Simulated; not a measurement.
# Electroresistance of NbB2/GaN/NbC, part 3 of 6

Aim: does the conductance of NbB2/GaN/NbC change when the barrier's polarity is reversed? The lower electrode is NbB2 AlB2(0001), the upper one NbC rock salt(111); the barrier is GaN zinc blende(111) (whole bilayers). In the first transport cell, after relaxation, the nearest pair of electrode and barrier is Nb–N at 2.09 Å, along the normal, at the lower face and Nb–Ga at 3.07 Å, at a slant, at the upper one. All share a net of side 3.11 Å, which strains the lower electrode by +0.0 %, the upper one by -2.3 % and the barrier by -3.3 %, against typed lattice constants near PBE's. The first steps treat the bulk electrodes alone.

PBE DFT, plane waves, PAW files (the session's first sound run).

So far. Step 4 (Relaxing the interfaces, polarity N face on the lower …): The largest force component on a free atom ends at 0.018 eV/Å. The work functions of the outer faces are 6.15 and 6.82 eV.

### 5. T(E) of the junction, polarity N face on the lower electrode, gap between the electrodes 13.4 Å

This step: PBE DFT, plane waves, PAW files; ballistic transmission by layer matching between semi-infinite leads.

System of this step: NbB2/GaN/NbC. The cell holds 45 atoms: 16 Nb, 14 B, 4 N, 4 Ga and 7 C. Cell: a = 3.110 Å, b = 3.110 Å, c = 68.820 Å, α = 90.0°, β = 90.0°, γ = 120.0°. Regions: left electrode, 22 atoms (8 Nb and 14 B); barrier, 8 atoms (4 N and 4 Ga); right electrode, 15 atoms (8 Nb and 7 C). Vacuum lies along c.

The relaxed core is set between ideal electrode layers (this cell holds 8 atomic planes between the electrodes; where that differs from the relaxed slab, whole periods were copied in or cut out without a new relaxation), which the solver continues as semi-infinite leads. A wide energy window on a coarse mesh (12×12) shows where the Fermi level lies against the barrier's bands; the projected density of states shows how far the metals' states reach in.

Contents of input.yaml:

```yaml
crystal:
  lattice:
    - [3.11, 0.0, 0.0]
    - [-1.555, 2.6933390058, 0.0]
    - [0.0, 0.0, 68.8195288789]
  atoms:
    - { symbol: Nb, position: [0.0, 0.0, 0.1017153142] }
    - { symbol: B, position: [0.33333333, 0.66666667, 0.1259076751] }
    - { symbol: B, position: [0.66666667, 0.33333333, 0.1259076751] }
    - { symbol: Nb, position: [0.0, 0.0, 0.1501000361] }
    - { symbol: B, position: [0.33333333, 0.66666667, 0.1742923971] }
    - { symbol: B, position: [0.66666667, 0.33333333, 0.1742923971] }
    - { symbol: Nb, position: [0.0, 0.0, 0.1984847581] }
    - { symbol: B, position: [0.33333333, 0.66666667, 0.2226771191] }
    - { symbol: B, position: [0.66666667, 0.33333333, 0.2226771191] }
    - { symbol: Nb, position: [0.0, 0.0, 0.2468694801] }
    - { symbol: B, position: [0.33333333, 0.66666667, 0.2710618411] }
    - { symbol: B, position: [0.66666667, 0.33333333, 0.2710618411] }
    - { symbol: Nb, position: [0.0, 0.0, 0.2952542021] }
    - { symbol: B, position: [0.33333333, 0.66666667, 0.3194465631] }
    - { symbol: B, position: [0.66666667, 0.33333333, 0.3194465631] }
    - { symbol: Nb, position: [0.0, 0.0, 0.3436389241] }
    - { symbol: B, position: [0.33333333, 0.66666667, 0.3678312851] }
    - { symbol: B, position: [0.66666667, 0.33333333, 0.3678312851] }
    - { symbol: Nb, position: [0.0, 0.0, 0.392023646] }
    - { symbol: B, position: [0.33333333, 0.66666667, 0.416216007] }
    - { symbol: B, position: [0.66666667, 0.33333333, 0.416216007] }
    - { symbol: Nb, position: [0.0, 0.0, 0.4393139627] }
    - { symbol: "N", position: [0.0, 0.0, 0.4696792016] }
    - { symbol: Ga, position: [0.33333333, 0.66666667, 0.4802847572] }
    - { symbol: "N", position: [0.33333333, 0.66666667, 0.5085677777] }
    - { symbol: Ga, position: [0.66666667, 0.33333333, 0.5191027666] }
    - { symbol: "N", position: [0.66666667, 0.33333333, 0.5472970688] }
    - { symbol: Ga, position: [0.0, 0.0, 0.5578747707] }
    - { symbol: "N", position: [0.0, 0.0, 0.5861156054] }
    - { symbol: Ga, position: [0.33333333, 0.66666667, 0.5977590942] }
    - { symbol: Nb, position: [0.66666667, 0.33333333, 0.634014469] }
    - { symbol: C, position: [0.0, 0.0, 0.6502750586] }
    - { symbol: Nb, position: [0.33333333, 0.66666667, 0.6693527223] }
    - { symbol: C, position: [0.66666667, 0.33333333, 0.6884303859] }
    - { symbol: Nb, position: [0.0, 0.0, 0.7075080495] }
    - { symbol: C, position: [0.33333333, 0.66666667, 0.7265857132] }
    - { symbol: Nb, position: [0.66666667, 0.33333333, 0.7456633768] }
    - { symbol: C, position: [0.0, 0.0, 0.7647410404] }
    - { symbol: Nb, position: [0.33333333, 0.66666667, 0.7838187041] }
    - { symbol: C, position: [0.66666667, 0.33333333, 0.8028963677] }
    - { symbol: Nb, position: [0.0, 0.0, 0.8219740313] }
    - { symbol: C, position: [0.33333333, 0.66666667, 0.841051695] }
    - { symbol: Nb, position: [0.66666667, 0.33333333, 0.8601293586] }
    - { symbol: C, position: [0.0, 0.0, 0.8792070222] }
    - { symbol: Nb, position: [0.33333333, 0.66666667, 0.8982846858] }
kpoints:
  mp_grid: { grid: [12, 12, 1] }
scf:
  occupations: { method: fermi_dirac, width: 0.1 }
  max_iter: 150
hamiltonian:
  xc: pbe
output:
  transmission:
    kmesh: [12, 12]
    e_range: [-2, 3]
    de: 0.1
    leads: [[9, 12], [37, 39]]
  dos: { projected: true, e_range: [-6, 5], de: 0.05 }
  write_potential: true
  write_density: true
  volumetric_format: npy
  elf: true
```

Started as:

```bash
> dft run input.yaml --threads 4 --pin off --max-ram 12288MiB --backend cpu --events-out ev --progress --plain --runs-dir out
```

Numbers of over 12 decimals in the logs are rounded to 6 here.

Output:

```text
[...]
Crystal: 45 atoms, lattice volume = 576.452 Å³
Basis set: ecut = 420 eV, 11209 PW (Γ)
Bands: 220, of which v1, the nominal top of the filled ones, is band 175 counted from 1 (174 counted from 0)
Symmetry: 6 space group operations
[...]
k-points: 19 of 144 (time reversal used)
[...]
SCF iter   1: F=—  HF=-93467.898673 eV  |F-HF|=—  |Δ(HF+E_count)|=         —  Δρ=8.98e-3  dr2=1.21e2  ethr=1.77e-3  ⟨swp⟩=7.6  Hψ=19063  notcnv=0  defer=20
[...]
SCF iter  10: F=-93467.575163 eV  HF=-93467.575163 eV  |F-HF|=2.49e-8  |Δ(HF+E_count)|=   2.76e-9  Δρ=1.12e-6  dr2=2.94e-8  ethr=2.86e-11  ⟨swp⟩=13.3  Hψ=13214  notcnv=0
SCF 1 converged in 10 iterations: F = -93467.575163 eV  dr2 = 2.94e-8
[...]
transmission: 114 of 1140 steps passed
transmission: 228 of 1140 steps passed
[...]
transmission: 1140 of 1140 steps passed
WARN: The output density's exchange-correlation potential varies sharply where the density is thin. Do not read a vacuum level from v_tot or v_xc, or from such a field of the output density. On a cell that repeats whose density bears no net charge and no dipole along the vacuum's axis use v_es (v_loc + v_h of the components); under efield.dipole_correction with no amplitude use v_es + v_field, which holds any externa [...]
SCF converged after 10 iterations
Free energy (F): -93467.575163 eV
[...]
Internal energy: -93467.036805 eV  (E = F + TS)
E sigma→0 (E₀):  -93467.305984 eV
Entropy (-TS):   -0.538358 eV (-11.964 meV/atom)
Fermi energy:    13.366083 eV
[...]
--- Band table (eV; the first three rows and the last of 19) ---
  k-point 0: bands = [... 171 lower, 12.5880, 12.6378, 12.8137, 12.8137, 12.8189, 12.8189, 12.9159, 12.9258, ... 41 higher]
  k-point 1: bands = [... 171 lower, 12.5711, 12.6352, 12.6534, 12.7920, 12.8247, 12.8925, 12.9994, 13.0340, ... 41 higher]
  k-point 2: bands = [... 171 lower, 12.7675, 12.8699, 12.9030, 12.9221, 12.9963, 13.1015, 13.1762, 13.1980, ... 41 higher]
  k-point 18: bands = [... 171 lower, 13.6260, 13.6300, 14.1896, 14.1949, 14.2018, 14.3062, 14.3743, 14.4173, ... 41 higher]
--- Transmission ---
  basis      : 73 plane waves across, 60 finite elements along
  points     : 19, standing for a mesh of 12 x 12
  energies   : 51 from -2.000000 to 3.000000 eV about the Fermi level, 0.100000 eV apart; the leads are filled to 0.000000 eV, and channels, transmission and decay are at 0.000000 eV
  crystal 0  : Nb1B2, at the sites [9, 12], period 3.3298 Å, over 23.31 Å; its Hamiltonian steps by up to 7.8 meV
    offset         : up to 0.0000 Å between an atom of the period and one for which it stands
    channels       : 1.409722e0 a spin
    conductance    : none, the energies end too early or step too widely for 300 K: set another output.transmission.e_range or a lower de, or, where they end at an eighth of basis.ecutwfc, a higher one
    slowest decay  : 0.0415 /Å at (0.3333, 0.3333)
  crystal 1  : Nb1C1, at the sites [37, 39], period 2.6258 Å, over 18.38 Å; its Hamiltonian steps by up to 35.2 meV: too much for a lead, lay more layers or, if its atoms are ordered, name the step of that order
[...]
channels       : 1.250000e0 a spin
[...]
slowest decay  : 0.3582 /Å at (0.3333, 0.3333)
  junction   : crystal 0 to crystal 1, 20.06 to 51.19 Å
    transmission   : 1.390089e-3 a spin
[...]
```

The job ended after 1.7 min (4 threads of Intel Xeon 6975P-C (Granite Rapids), shared host; peak memory 4.4 GiB; 6.2 min of CPU time).

Numbers from this step:

```yaml
free_energy: -93467.5752 eV
fermi_energy: 13.37 eV
level_to_which_the_leads_are_filled: 0 eV from the Fermi level
transmission_at_the_fermi_level_a_spin_zone_mean: 0.001390
channels_of_the_lower_lead: 1.410
channels_of_the_upper_lead: 1.25
potential_step_in_the_lower_lead: 7.8 meV
potential_step_in_the_upper_lead: 35.2 meV
```

One spin. Transmission, zone mean against energy, zero at the Fermi level:

energy (eV), log10 transmission, zone mean and a bar from the least value:
```
    -2.00       -3.2 ##############
    -1.80       -4.4 ####
    -1.70       -4.4 ####
    -1.50       -4.7 #
    -1.30       -4.9 
    -1.10       -1.8 ##########################
    -1.00       -3.3 #############
    -0.80       -3.0 ################
    -0.60       -2.3 ######################
    -0.40       -3.2 ##############
    -0.30       -2.2 #######################
    -0.10       -3.0 ################
     0.00       -2.9 #################
     0.10       -2.8 ##################
     0.20       -2.2 #######################
     0.40       -2.9 #################
     0.60       -1.8 ##########################
     0.80       -2.7 ###################
     0.90       -2.9 #################
     1.10       -3.7 ##########
     1.30       -3.6 ###########
     1.40       -3.8 #########
     1.60       -3.5 ###########
     1.80       -3.4 ############
     2.00       -2.4 ######################
     2.10       -3.3 ##############
     2.30       -3.2 ##############
     2.50       -2.8 ##################
     2.70       -1.4 ##############################
     2.80       -2.4 #####################
     3.00       -1.7 ###########################
```

One spin. Open channels, zone mean against energy, zero at the Fermi level:

```tsv
energy (eV)	lower lead	upper lead
-2.00	0.229	0.5
-1.80	0.257	0.292
-1.70	0.271	0.292
-1.50	0.312	0.451
-1.30	0.521	0.514
-1.10	0.785	0.604
-1.00	0.785	0.812
-0.80	0.743	0.938
-0.60	1.03	0.965
-0.40	1.08	0.972
-0.30	1.20	0.972
-0.10	1.33	1.25
0.00	1.41	1.25
0.10	1.35	1.33
0.20	1.40	1.29
0.40	1.71	1.39
0.60	1.92	1.35
0.80	2.12	1.43
0.90	2.08	1.72
1.10	1.97	1.72
1.30	2.12	1.81
1.40	1.95	1.60
1.60	1.66	1.81
1.80	1.81	1.97
2.00	1.76	2.18
2.10	1.74	2.12
2.30	2.15	1.79
2.50	1.98	1.48
2.70	2	1.31
2.80	2.17	1.35
3.00	1.77	1.19
```

Transmission over k1 and k2. At 0.0000 eV from the Fermi level.

Ten even steps from '_' (0.00 × 1e-3) to '@' (8.24 × 1e-3):
```
____==::::==____________
@@==__________==@@______
__::____________::______
@@::____......____::@@__
__==____..____..____==__
________..______..______
____==____..____..____==
@@__@@::____......____::
________::____________::
@@______@@==__________==
______________==::::==__
____@@__@@______@@__@@__
```
Columns: k1 (b1) from -0.5 to 0.417; rows upwards: k2 (b2) from -0.5 to 0.417.

Open channels of the lower lead over k1 and k2. At 0.0000 eV from the Fermi level.

Ten even steps from '0' (0.00) to '9' (5.00):
```
202442022222
220424022202
444444444422
242462642422
224426624422
000466966400
222442662442
222424626424
422444444444
220222042402
222222024420
022422022422
```
Columns: k1 (b1) from -0.5 to 0.417; rows upwards: k2 (b2) from -0.5 to 0.417.

Open channels of the upper lead over k1 and k2. At 0.0000 eV from the Fermi level.

Ten even steps from '0' (0.00) to '9' (3.00):
```
333663333333
333333333303
663333336633
363366633633
333366663333
333366966333
333336666333
333633666336
633663333336
330333333333
333333336633
333633333633
```
Columns: k1 (b1) from -0.5 to 0.417; rows upwards: k2 (b2) from -0.5 to 0.417.

Projected DOS an atom over height of the atomic layer and energy from the Fermi level. Layers: Nb B2 Nb B2 Nb B2 Nb B2 Nb B2 Nb B2 Nb B2 Nb N Ga N Ga N Ga N Ga Nb C Nb C Nb C Nb C Nb C Nb C Nb C Nb; projections on atoms miss part of the total, and the computed bands can run out at the top of the range; a column is the mean of 3 neighbouring layers, the last of those left over.

Values in states/eV, 22 rows by 13 columns, each cell a mean:
```
0.00 0.01 0.02 0.02 0.03 0.05 0.09 0.09 0.05 0.05 0.04 0.04 0.03
0.09 0.04 0.05 0.05 0.13 0.07 0.12 0.16 0.12 0.12 0.10 0.11 0.08
0.48 0.22 0.24 0.19 0.56 0.18 0.16 0.11 0.23 0.26 0.20 0.29 0.20
0.54 0.31 0.53 0.33 0.64 0.13 0.11 0.31 0.85 1.52 1.08 1.30 0.88
0.96 0.64 0.98 0.65 0.96 0.09 0.05 0.41 0.65 0.78 0.51 0.95 0.69
0.77 0.66 1.16 0.65 0.72 0.05 0.03 0.53 0.78 1.09 0.68 1.16 0.94
0.87 0.49 0.79 0.49 0.67 0.04 0.02 0.36 0.55 0.83 0.61 0.92 1.26
1.03 0.49 0.76 0.48 0.67 0.03 0.00 0.29 0.30 0.70 0.44 0.65 0.65
0.86 0.43 0.72 0.46 0.66 0.05 0.02 0.49 0.27 0.60 0.37 0.52 0.50
0.80 0.40 0.65 0.39 0.69 0.06 0.02 0.40 0.22 0.50 0.35 0.42 0.60
0.84 0.29 0.46 0.28 0.74 0.08 0.02 0.31 0.21 0.35 0.27 0.30 1.08
0.74 0.19 0.34 0.19 0.40 0.05 0.06 0.37 0.21 0.28 0.23 0.29 0.85
0.42 0.14 0.22 0.13 0.23 0.11 0.25 0.98 0.30 0.22 0.22 0.31 0.63
0.17 0.08 0.13 0.08 0.17 0.25 0.30 0.71 0.29 0.25 0.26 0.25 0.28
0.41 0.14 0.21 0.14 0.37 0.61 0.40 0.42 0.11 0.13 0.12 0.13 0.11
0.52 0.20 0.31 0.19 0.47 0.81 0.55 0.42 0.17 0.21 0.20 0.21 0.23
0.48 0.31 0.47 0.32 0.59 0.84 0.56 0.47 0.31 0.35 0.39 0.39 0.55
0.61 0.53 0.70 0.53 0.70 0.71 0.45 0.53 0.61 0.65 0.56 0.67 1.02
0.65 0.70 0.77 0.68 0.64 0.59 0.44 0.70 1.63 1.72 1.62 1.59 1.09
0.53 0.74 0.88 0.76 0.66 0.57 0.33 0.49 1.28 1.15 1.17 1.22 0.77
0.41 0.45 0.47 0.45 0.42 0.47 0.23 0.26 0.54 0.51 0.54 0.53 0.41
0.35 0.41 0.40 0.40 0.37 0.14 0.12 0.22 0.39 0.46 0.44 0.44 0.29
```
Columns: height of the atomic layer (Å) from 8.66 to 61.2 (not evenly spaced); rows upwards: energy from the Fermi level (eV) from -6 to 5.

ELF in the ca plane at fractional y = 0.667, with atoms of B and Ga and N and Nb and C within 0.2 Å of it. It is the smooth field of the valence electrons, not physical close to the nuclei.

Ten even steps from '0' (0.02) to '9' (0.76), each cell a mean:
```
22578632236886322212443687422588534422422343
22578632236886322212443687423688534422322443
21356532124653224422223564233357522225863222
20012221012221124763222433799524321379997422
30000000001210013786433226958831223698369732
30000000001210013786533226947931223797269732
20011211001221124764223323899623322479998422
21245432124653224532223563343246422236873222
```
Columns run along c (16.0 Å, from fractional 0.53 to 0.76 of the cell), rows up along a (3.1 Å). Atoms in or near the plane, at fractional coordinates: Ga at (0.60, 0.33), Nb at (0.67, 0.33), C at (0.73, 0.33).

Valence density in the ca plane at fractional y = 0.667, with atoms of B and Ga and N and Nb and C within 0.2 Å of it. It is the smooth field of the valence electrons, not physical close to the nuclei.

Ten steps, logarithmic in the rise over the least value, from '0' (0 e/Å³) to '9' (26 e/Å³), each cell a mean:
```
10112221101221100011232221111122223221111222
10112221101221100012332221111122223221111232
10011111001111110001222211222111112211211221
00000000000124421101111112455311111123332111
00000000000148962110000113666521001123443110
00000000000149962110000114666521001124443110
00000000000125531101111112455311111123332111
00011111000112110001111111232211111212221111
```
Columns run along c (16.0 Å, from fractional 0.53 to 0.76 of the cell), rows up along a (3.1 Å). Atoms in or near the plane, at fractional coordinates: Ga at (0.60, 0.33), Nb at (0.67, 0.33), C at (0.73, 0.33).

Electrostatic potential energy in the ca plane at fractional y = 0.667, with atoms of B and Ga and N and Nb and C within 0.2 Å of it. With pseudopotentials it is smooth inside the atoms' cores, unlike the true potential.

Ten even steps from '0' (-36 eV) to '9' (16 eV), each cell a mean:
```
65678888875578888875579999999999987789998778
65578888865578888865579999999999987789998778
77788888887788888887789999878999988899999888
88888657888898656898899997555798558999999999
99986002899997101799999986555574005999999999
99986002799996101799999986555574004999999999
98888536898898536899999997555688448999999999
87788888887788888887789999877899988899999888
```
Columns run along c (16.0 Å, from fractional 0.34 to 0.57 of the cell; values clipped at the 3rd and 97th percentile), rows up along a (3.1 Å). Atoms in or near the plane, at fractional coordinates: B at (0.37, 0.33), B at (0.42, 0.33), Ga at (0.48, 0.33), N at (0.51, 0.33).

At the Fermi level the transmission is 0.0014, as a zone mean for one spin on this coarse mesh. At the Fermi level the layers of this cell's barrier hold from 0.0083 to 0.12 states an eV and atom. In the worse lead the potential repeats within 35 meV, which the program flags as too much for a lead, so G carries that doubt.

[end of part 3 of 6]

[Logs are printed without paths, hosts, clocks, repeated set-up lines and the standing remarks that a program may print on its own settings, such as how far it seeks lower states.]

[Hosts, paths, dates, database ids (printed as entryN), source tags and the programs' standing remarks are cut or masked in the printed files.]
